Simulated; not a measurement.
**LaP (model cell, started as wurtzite): relaxing the cell for a phonon run**

Aim: bring LaP (model cell, started as wurtzite) to small forces and stress, as phonons need.

Calculated with an electronic-structure code; DFT PBE, scalar-relativistic, plane waves, PAW.

The structure was built from a prototype and need not be the compound's stable phase.

**1. The structure**

The structure is hexagonal, space group P6_3mc (No. 186). The conventional cell has a = 4.574 Å, b = 4.574 Å, c = 7.470 Å, α = 90.00°, β = 90.00°, γ = 120.00°. Nearest to La lie 4 P at 2.80 Å. P has 4 La at 2.80 Å nearest. Farther neighbours are not listed.

**2. A coarse first look**

First a cheap look: the gap decides the mesh and the occupations, the pressure tells how far the cell has to move.

input.yaml reads:

```yaml
crystal:
  lattice:
    - [4.57434, 0.0, 0.0]
    - [-2.28717, 3.9615, 0.0]
    - [0.0, 0.0, 7.4699]
  atoms:
    - { symbol: La, position: [0.333333, 0.666667, 0.0] }
    - { symbol: La, position: [0.666667, 0.333333, 0.5] }
    - { symbol: P, position: [0.333333, 0.666667, 0.375] }
    - { symbol: P, position: [0.666667, 0.333333, 0.875] }
kpoints:
  mp_grid: { grid: [6, 6, 4] }
hamiltonian:
  xc: pbe
scf:
  occupations: { method: gaussian, width: 0.1 }
output:
  forces: true
  stress: true
  eigenvalues: true
```

The run is started by

```
$ dft run input.yaml --threads 4 --pin off --max-ram 7168MiB --backend cpu --events-out ev --progress --plain --runs-dir out
```

Numbers of over 12 decimals in the logs are rounded to 6 here.

Output:

```text
[...]
P = ⅓ Tr σ = 3.5456 GPa (35.456 kbar)
--- Band table (eV; the first three rows and the last of 21) ---
  k-point 0: bands = [... 12 lower, 4.9936, 5.1723, 5.4003, 5.4003, 8.2327, 8.6823, 8.6823, 8.9783]
  k-point 1: bands = [... 12 lower, 5.0101, 5.0101, 5.3194, 5.3194, 8.4703, 8.8342, 8.8342, 8.9752]
  k-point 2: bands = [... 12 lower, 5.1502, 5.1502, 5.1502, 5.1502, 8.8046, 8.8046, 9.1239, 9.1239]
  k-point 20: bands = [... 12 lower, 5.3556, 5.3556, 5.9619, 5.9619, 8.2933, 8.2933, 8.9877, 8.9877]
[key lines of the parts left out:]
SCF converged after 6 iterations
Free energy (F): -14016.157120 eV
Fermi energy:    7.038506 eV
```

The job ended after 1.7 s (4 threads of Arm Neoverse V1, shared host; peak memory 0.38 GiB).

This step gave:

```yaml
pressure: 3.546 GPa
gap_on_the_k_mesh: 1.443 eV
volume_per_atom: 33.84 Å³
direct_gap_on_mesh: 1.706 eV
```

The coarse mesh shows a gap of 1.44 eV and a pressure of 3.5 GPa.

**3. Bringing the structure to rest, k-mesh 6×6×4, smearing width 0.02 eV**

Harmonic phonons are second derivatives at a point where the forces vanish, and they are wanted at zero stress, so atoms and cell are relaxed first.

input.yaml, as its differences from that of step 2:

```diff
@@ -15,3 +15,3 @@
 scf:
-  occupations: { method: gaussian, width: 0.1 }
+  occupations: { method: gaussian, width: 0.02 }
 output:
@@ -20 +20,6 @@
   eigenvalues: true
+relax:
+  adjacent_minimum: "off"
+  f_tol: 0.005
+  max_steps: 80
+  cell: { stress_tol: 0.05 }
```

Output:

```text
[...]
Crystal: 4 atoms, lattice volume = 135.364 Å³
Basis set: ecut = 420 eV, 2671 PW (Γ), exchange–correlation on 64×64×100 points (8 copies of the dense FFT grid, shifted against one another)
Bands: 20, of which v1, the nominal top of the filled ones, is band 16 counted from 1 (15 counted from 0)
Symmetry: 12 space group operations
[...]
k-points: 21 of 144 (time reversal used)
[...]
SCF iter   1: F=—  HF=-14016.158704 eV  |F-HF|=—  |Δ(HF+E_count)|=         —  Δρ=1.82e-3  dr2=3.59e-3  ethr=1.77e-3  ⟨swp⟩=8.4  Hψ=2572  notcnv=0
[...]
SCF iter   6: F=-14016.157120 eV  HF=-14016.157120 eV  |F-HF|=7.57e-8  |Δ(HF+E_count)|=   6.90e-7  Δρ=4.45e-6  dr2=4.66e-8  ethr=3.13e-10  ⟨swp⟩=9.0  Hψ=2237  notcnv=0
SCF 1 converged in 6 iterations: F = -14016.157120 eV  dr2 = 4.66e-8
[...]
relax step   1: F+E_penalty+E_count = -14016.15712031 eV  Δ(F+E_penalty+E_count) = +0.000e0 eV  max|allowed force component| = 1.834e-1 eV/Å  Δτ_max = 0.0000 Å  P = +3.546 GPa  Ω = 135.364 Å³  (6 SCF iters, dr2 threshold 1.00e-7 eV, accepted)
Crystal: 4 atoms, lattice volume = 150.226 Å³
Basis set: ecut = 420 eV, 2917 PW (Γ), exchange–correlation on 64×64×100 points (8 copies of the dense FFT grid, shifted against one another)
[...]
iter 1 solved again at ethr=1.28e-4 eV; its pass at ethr=3.10e-3 eV (dr2=4.09e-2 eV) is discarded
[...]
SCF iter   7: F=-14016.277372 eV  HF=-14016.277372 eV  |F-HF|=2.65e-8  |Δ(HF+E_count)|=   9.96e-7  Δρ=2.62e-6  dr2=1.72e-8  ethr=1.25e-9  ⟨swp⟩=10.8  Hψ=2623  notcnv=0
SCF 2 converged in 7 iterations: F = -14016.277372 eV  dr2 = 1.72e-8
relax step   2: F+E_penalty+E_count = -14016.27737201 eV  Δ(F+E_penalty+E_count) = -1.203e-1 eV  max|allowed force component| = 1.094e-2 eV/Å  Δτ_max = 0.0497 Å  P = -1.821 GPa  Ω = 150.226 Å³  energy of the carried Pulay correction = -6.171e-4 eV  (7 SCF iters, dr2 threshold 4.00e-7 eV, accepted)
Crystal: 4 atoms, lattice volume = 145.207 Å³
Basis set: ecut = 420 eV, 2819 PW (Γ), exchange–correlation on 64×64×100 points (8 copies of the dense FFT grid, shifted against one another)
[...]
SCF iter   6: F=-14016.405993 eV  HF=-14016.405993 eV  |F-HF|=1.72e-8  |Δ(HF+E_count)|=   2.81e-7  Δρ=9.30e-6  dr2=2.55e-7  ethr=1.25e-9  ⟨swp⟩=10.2  Hψ=3332  notcnv=0
SCF 3 converged in 6 iterations: F = -14016.405993 eV  dr2 = 2.55e-7
relax step   3: F+E_penalty+E_count = -14016.40599277 eV  Δ(F+E_penalty+E_count) = -1.286e-1 eV  max|allowed force component| = 8.338e-2 eV/Å  Δτ_max = 0.0582 Å  P = -0.890 GPa  Ω = 145.207 Å³  energy of the carried Pulay correction = -4.160e-4 eV  (6 SCF iters, dr2 threshold 4.00e-7 eV, accepted)
[... from here on, the SCF cycles and remarks between the steps are left out ...]
relax step   4: F+E_penalty+E_count = -14016.57031714 eV  Δ(F+E_penalty+E_count) = -1.643e-1 eV  max|allowed force component| = 1.767e-1 eV/Å  Δτ_max = 0.0810 Å  P = -0.969 GPa  Ω = 142.218 Å³  energy of the carried Pulay correction = -2.928e-4 eV  (7 SCF iters, dr2 threshold 4.00e-7 eV, accepted)
relax step   5: F+E_penalty+E_count = -14016.78015073 eV  Δ(F+E_penalty+E_count) = -2.098e-1 eV  max|allowed force component| = 3.459e-1 eV/Å  Δτ_max = 0.0780 Å  P = -0.291 GPa  Ω = 137.237 Å³  energy of the carried Pulay correction = -8.149e-5 eV  (7 SCF iters, dr2 threshold 4.00e-7 eV, accepted)
relax step   6: F+E_penalty+E_count = -14017.01341992 eV  Δ(F+E_penalty+E_count) = -2.333e-1 eV  max|allowed force component| = 1.954e-1 eV/Å  Δτ_max = 0.1346 Å  P = -0.622 GPa  Ω = 135.751 Å³  energy of the carried Pulay correction = -1.693e-5 eV  (7 SCF iters, dr2 threshold 4.00e-7 eV, accepted)
relax step   7: F+E_penalty+E_count = -14016.96892118 eV  Δ(F+E_penalty+E_count) = +4.450e-2 eV  max|allowed force component| = 2.844e-1 eV/Å  Δτ_max = 0.1132 Å  P = +1.458 GPa  Ω = 132.136 Å³  energy of the carried Pulay correction = +1.431e-4 eV  (7 SCF iters, dr2 threshold 4.00e-7 eV, rejected (line search))
relax step   8: F+E_penalty+E_count = -14017.03772349 eV  Δ(F+E_penalty+E_count) = -2.430e-2 eV  max|allowed force component| = 1.208e-2 eV/Å  Δτ_max = 0.0608 Å  P = +0.151 GPa  Ω = 133.806 Å³  energy of the carried Pulay correction = +6.862e-5 eV  (9 SCF iters, accepted)
relax step   9: F+E_penalty+E_count = -14017.03798601 eV  Δ(F+E_penalty+E_count) = -2.625e-4 eV  max|allowed force component| = 2.226e-3 eV/Å  Δτ_max = 0.0037 Å  P = -0.005 GPa  Ω = 134.185 Å³  energy of the carried Pulay correction = +5.185e-5 eV  (5 SCF iters, dr2 threshold 7.80e-8 eV, accepted)
relax step  10: F+E_penalty+E_count = -14017.04455818 eV  Δ(F+E_penalty+E_count) = -6.572e-3 eV  max|allowed force component| = 2.204e-3 eV/Å  Δτ_max = 0.0000 Å  P = +0.091 GPa  Ω = 134.185 Å³  stress off target by 1.31e-1 GPa  SCF on the basis re-selected at this cell (its energy is not comparable with the rows above)  (7 SCF iters)
relax step  11: F+E_penalty+E_count = -14017.04466498 eV  Δ(F+E_penalty+E_count) = -1.068e-4 eV  max|allowed force component| = 2.047e-4 eV/Å  Δτ_max = 0.0007 Å  P = +0.006 GPa  Ω = 134.413 Å³  energy of the carried Pulay correction = -9.119e-6 eV  (5 SCF iters, dr2 threshold 4.27e-8 eV, accepted)
[...]
SCF iter   1: F=—  HF=-14017.044641 eV  |F-HF|=—  |Δ(HF+E_count)|=         —  Δρ=1.93e-6  dr2=8.46e-9  ethr=1.52e-7  ⟨swp⟩=5.0  Hψ=3911  notcnv=0
eigensolver tolerance schedule: the retry pair's looser diagonalisation over-reported the residual by 5760.99 of it (diagonalisation noise at 0.40 of the residual, at the tolerance the schedule requests for it); recorded, not acted on — ethr = c·dr2/N_el stays at c = 1.0e-1
[...]
SCF iter   2: F=—  HF=-14017.044673 eV  |F-HF|=—  |Δ(HF+E_count)|=   3.15e-5  Δρ=1.13e-6  dr2=3.51e-9  ethr=2.65e-11  ⟨swp⟩=3.9  Hψ=1129  notcnv=0
[...]
SCF iter   5: F=-14017.044673 eV  HF=-14017.044673 eV  |F-HF|=4.73e-11  |Δ(HF+E_count)|=  7.46e-11  Δρ=9.25e-8  dr2=5.76e-12  ethr=1.00e-12  ⟨swp⟩=9.1  Hψ=2017  notcnv=0
SCF 12 converged in 5 iterations: F = -14017.044673 eV  dr2 = 5.76e-12
relax step  12: F+E_penalty+E_count = -14017.04467265 eV  Δ(F+E_penalty+E_count) = -7.673e-6 eV  max|allowed force component| = 2.200e-4 eV/Å  Δτ_max = 0.0000 Å  P = +0.006 GPa  Ω = 134.413 Å³  stress off target by 6.64e-3 GPa  SCF on the basis re-selected at this cell (its energy is not comparable with the rows above)  (5 SCF iters)
[...]
SCF converged after 5 iterations
Free energy (F): -14017.044673 eV
[...]
Internal energy: -14017.044673 eV  (E = F + TS)
E sigma→0 (E₀):  -14017.044673 eV
Fermi energy:    6.924337 eV
[...]
--- Forces (eV/Å), atoms counted from 1 ---
  atom   1  La    -0.00000000    -0.00000000    -0.00021998
  atom   2  La     0.00000000     0.00000000    -0.00021998
  atom   3  P     -0.00000000    -0.00000000     0.00022002
  atom   4  P      0.00000000     0.00000000     0.00022002
  max |Σ_I F_I| component: 9.43e-8 eV/Å
--- Stress (GPa, compression-positive) ---
        0.006639       0.000000      -0.000000
        0.000000       0.006639       0.000000
       -0.000000       0.000000       0.004271
  P = ⅓ Tr σ = 0.0059 GPa (0.059 kbar)
--- Band table (eV; the first three rows and the last of 21) ---
  k-point 0: bands = [... 12 lower, 5.3142, 5.3142, 6.0552, 6.8042, 8.0887, 8.0887, 8.4402, 9.1689]
  k-point 1: bands = [... 12 lower, 5.1972, 5.1972, 5.3657, 5.6908, 8.5246, 8.5246, 8.5903, 9.1901]
  k-point 2: bands = [... 12 lower, 5.0470, 5.0470, 5.0470, 5.0470, 8.9311, 8.9311, 9.0664, 9.0664]
  k-point 20: bands = [... 12 lower, 5.4656, 5.4656, 5.8416, 5.8416, 8.2866, 8.2866, 8.9874, 8.9874]
--- Relaxed structure (10 steps of the walk, 9 accepted, 2 SCFs on fresh bases) ---
  F+E_penalty+E_count = -14017.04467265 eV   max|allowed force component| = 2.200e-4 eV/Å   (the final SCF, on the basis selected at the relaxed cell)
  cell:  # Å, volume = 134.4134 Å³
    - [5.079002, 0, -2.1386531488105634e-17]
    - [-2.539501, 4.398545, 1.0693265744052815e-17]
    - [-3.492419531527857e-17, 0, 6.016653]
  atoms:
    - { symbol: La, position: [0.333333, 0.666667, -0.062489] }
    - { symbol: La, position: [0.666667, 0.333333, 0.437511] }
    - { symbol: P, position: [0.333333, 0.666667, 0.437489] }
    - { symbol: P, position: [0.666667, 0.333333, 0.937489] }
```

Run time: 30 s. Hardware: 4 threads; peak memory 0.43 GiB; 1.9 min of CPU time.

Step by step:

| step | energy less that of the first step (eV) | largest force component (eV/Å) | pressure (GPa) | volume (Å³) |
| --- | --- | --- | --- | --- |
| 1 | 0.0000 | 0.1834 | 3.55 | 135.36 |
| 2 | -0.1203 | 0.0109 | -1.82 | 150.23 |
| 3 | -0.2489 | 0.0834 | -0.89 | 145.21 |
| 4 | -0.4132 | 0.1767 | -0.97 | 142.22 |
| 5 | -0.6230 | 0.3459 | -0.29 | 137.24 |
| 6 | -0.8563 | 0.1954 | -0.62 | 135.75 |
| 7 | -0.8118 | 0.2844 | 1.46 | 132.14 |
| 8 | -0.8806 | 0.0121 | 0.15 | 133.81 |
| 9 | -0.8809 | 0.0022 | 0.00 | 134.19 |
| 10* | -0.8874 | 0.0022 | 0.09 | 134.19 |
| 11 | -0.8875 | 0.0002 | 0.01 | 134.41 |
| 12* | -0.8876 | 0.0002 | 0.01 | 134.41 |

Relaxation steps marked * repeat the geometry before them on a plane-wave basis chosen anew for their cell, so energy and pressure can jump there. Relaxation step 7 was tried and not accepted.

The run keeps the 12 symmetry operations that it works with, so distortions that break them were not tested.

| cell as run | before | after | change |
| --- | --- | --- | --- |
| a (Å) | 4.574 | 5.079 | +11.0 % |
| b (Å) | 4.574 | 5.079 | +11.0 % |
| c (Å) | 7.470 | 6.017 | -19.5 % |
| volume (Å³/atom) | 33.84 | 33.60 | -0.7 % |

The atoms that moved most (Å, as changes of fractional coordinates times the final cell):

| atom | dx | dy | dz | length |
| --- | --- | --- | --- | --- |
| P3 | 0.000 | 0.000 | 0.376 | 0.376 |
| La1 | 0.000 | 0.000 | -0.376 | 0.376 |
| La2 | 0.000 | 0.000 | -0.376 | 0.376 |
| P4 | 0.000 | 0.000 | 0.376 | 0.376 |

Final coordinates:

```xyz
4
Lattice="5.0790 0.0000 0.0000 -2.5395 4.3985 0.0000 0.0000 0.0000 6.0167" Properties=species:S:1:pos:R:3 pbc="T T T"
La    0.0000    2.9324   -0.3760
La    2.5395    1.4662    2.6324
P     0.0000    2.9324    2.6322
P     2.5395    1.4662    5.6405
```

This step gave:

- pressure: 0.005850 GPa
- gap on the k-mesh: 0.2414 eV
- volume per atom: 33.60 Å³
- direct gap on mesh: 0.4062 eV

In this step the volume went from 33.84 to 33.60 Å³/atom.

**4. Bringing the structure to rest, k-mesh 9×9×6, smearing width 0.01 eV**

The relaxation is repeated from its end, on the mesh and smearing that suit the cell and gap now reached.

input.yaml reads:

```yaml
crystal:
  lattice:
    - [5.079002459, 0.0, 0.0]
    - [-2.5395012295, 4.3985451553, 0.0]
    - [0.0, 0.0, 6.016653131]
  atoms:
    - { symbol: La, position: [0.3333333333, 0.6666666667, -0.062489312] }
    - { symbol: La, position: [0.6666666667, 0.3333333333, 0.437510688] }
    - { symbol: P, position: [0.3333333333, 0.6666666667, 0.437489312] }
    - { symbol: P, position: [0.6666666667, 0.3333333333, 0.937489312] }
kpoints:
  mp_grid: { grid: [9, 9, 6] }
hamiltonian:
  xc: pbe
scf:
  occupations: { method: gaussian, width: 0.01 }
output:
  forces: true
  stress: true
  eigenvalues: true
  write_density: true
  write_potential: true
  elf: true
  volumetric_format: npy
relax:
  adjacent_minimum: "off"
  f_tol: 0.005
  max_steps: 80
  cell: { stress_tol: 0.05 }
```

Output:

```text
[...]
Crystal: 4 atoms, lattice volume = 134.413 Å³
Basis set: ecut = 420 eV, 2631 PW (Γ), exchange–correlation on 72×72×90 points (8 copies of the dense FFT grid, shifted against one another)
Bands: 20, of which v1, the nominal top of the filled ones, is band 16 counted from 1 (15 counted from 0)
Symmetry: 12 space group operations
[...]
k-points: 48 of 486 (time reversal used)
[...]
--- Relaxed structure (1 steps of the walk, 1 accepted, 1 SCFs on fresh bases) ---
[...]
cell:  # Å, volume = 134.4134 Å³
    - [5.079002, 0.0, 0.0]
    - [-2.539501, 4.398545, 0.0]
    - [0.0, 0.0, 6.016653131]
  atoms:
    - { symbol: La, position: [0.333333, 0.666667, -0.062489312] }
    - { symbol: La, position: [0.666667, 0.333333, 0.437510688] }
    - { symbol: P, position: [0.333333, 0.666667, 0.437489312] }
    - { symbol: P, position: [0.666667, 0.333333, 0.937489312] }
[key lines of the parts left out:]
SCF converged after 5 iterations
Free energy (F): -14017.047730 eV
Fermi energy:    6.924639 eV
P = ⅓ Tr σ = -0.0085 GPa (-0.085 kbar)
```

Wall time 10 s (4 threads); peak memory 0.48 GiB; 40 s of CPU time.

Little changed from the start: no atom moved by 0.005 Å and no cell edge by 0.1 %.

This step gave:

```yaml
pressure: -0.008543 GPa
gap_on_the_k_mesh: 0.2419 eV
direct_gap_on_mesh: 0.4077 eV
```

ELF in the ac plane at fractional y = 0.333, with atoms of La and P within 0.2 Å of it. It is the smooth field of the valence electrons, not physical close to the nuclei.

Values, 16 rows by 14 columns, each cell a mean:
```
0.16 0.12 0.17 0.14 0.15 0.45 0.79 0.79 0.23 0.01 0.15 0.70 0.81 0.56
0.15 0.10 0.14 0.12 0.14 0.44 0.78 0.81 0.39 0.09 0.30 0.76 0.81 0.55
0.13 0.05 0.06 0.06 0.12 0.41 0.75 0.84 0.79 0.70 0.77 0.83 0.78 0.51
0.10 0.04 0.03 0.04 0.09 0.30 0.60 0.74 0.78 0.78 0.78 0.75 0.64 0.37
0.09 0.09 0.09 0.09 0.09 0.14 0.24 0.32 0.37 0.39 0.38 0.33 0.27 0.16
0.15 0.28 0.35 0.30 0.18 0.08 0.08 0.18 0.35 0.43 0.37 0.21 0.09 0.07
0.23 0.50 0.60 0.53 0.30 0.10 0.18 0.56 0.77 0.80 0.78 0.62 0.25 0.08
0.28 0.60 0.69 0.63 0.36 0.15 0.43 0.81 0.72 0.53 0.68 0.81 0.54 0.15
0.30 0.63 0.72 0.65 0.38 0.19 0.57 0.82 0.43 0.06 0.32 0.78 0.67 0.20
0.29 0.62 0.71 0.64 0.37 0.17 0.52 0.82 0.56 0.24 0.48 0.80 0.63 0.18
0.26 0.56 0.66 0.59 0.33 0.12 0.30 0.73 0.81 0.77 0.80 0.76 0.40 0.11
0.19 0.40 0.49 0.43 0.24 0.08 0.09 0.33 0.58 0.67 0.61 0.39 0.13 0.07
0.11 0.16 0.19 0.17 0.12 0.10 0.12 0.17 0.24 0.28 0.25 0.18 0.13 0.10
0.09 0.05 0.04 0.05 0.08 0.22 0.44 0.57 0.62 0.63 0.62 0.58 0.48 0.27
0.11 0.04 0.04 0.04 0.10 0.37 0.70 0.82 0.83 0.82 0.83 0.82 0.74 0.46
0.14 0.08 0.10 0.09 0.13 0.43 0.77 0.83 0.63 0.37 0.56 0.81 0.80 0.54
```
Columns run along a (5.1 Å), rows up along c (6.0 Å). Atoms in or near the plane, at fractional coordinates: La at (0.67, 0.44), P at (0.67, 0.94).

Valence density in the ac plane at fractional y = 0.333, with atoms of La and P within 0.2 Å of it. It is the smooth field of the valence electrons, not physical close to the nuclei.

Ten even steps from '0' (0.0 e/Å³) to '9' (1.6 e/Å³), each cell a mean:
```
00000023202321
00000013312320
00000012333210
00000001222100
00000000111000
00000000122100
00000002576310
00000016999720
00000028989940
00000027999830
00000014898510
00000001343100
00000000111000
00000000111100
00000001333210
00000013333310
```
Columns run along a (5.1 Å), rows up along c (6.0 Å). Atoms in or near the plane, at fractional coordinates: La at (0.67, 0.44), P at (0.67, 0.94).

[end of part 1 of 2]

[Logs are printed without paths, hosts, clocks, repeated set-up lines and the standing remarks that a program may print on its own settings, such as how far it seeks lower states.]

[Hosts, paths, dates, database ids (printed as entryN), source tags and the programs' standing remarks are cut or masked in the printed files.]
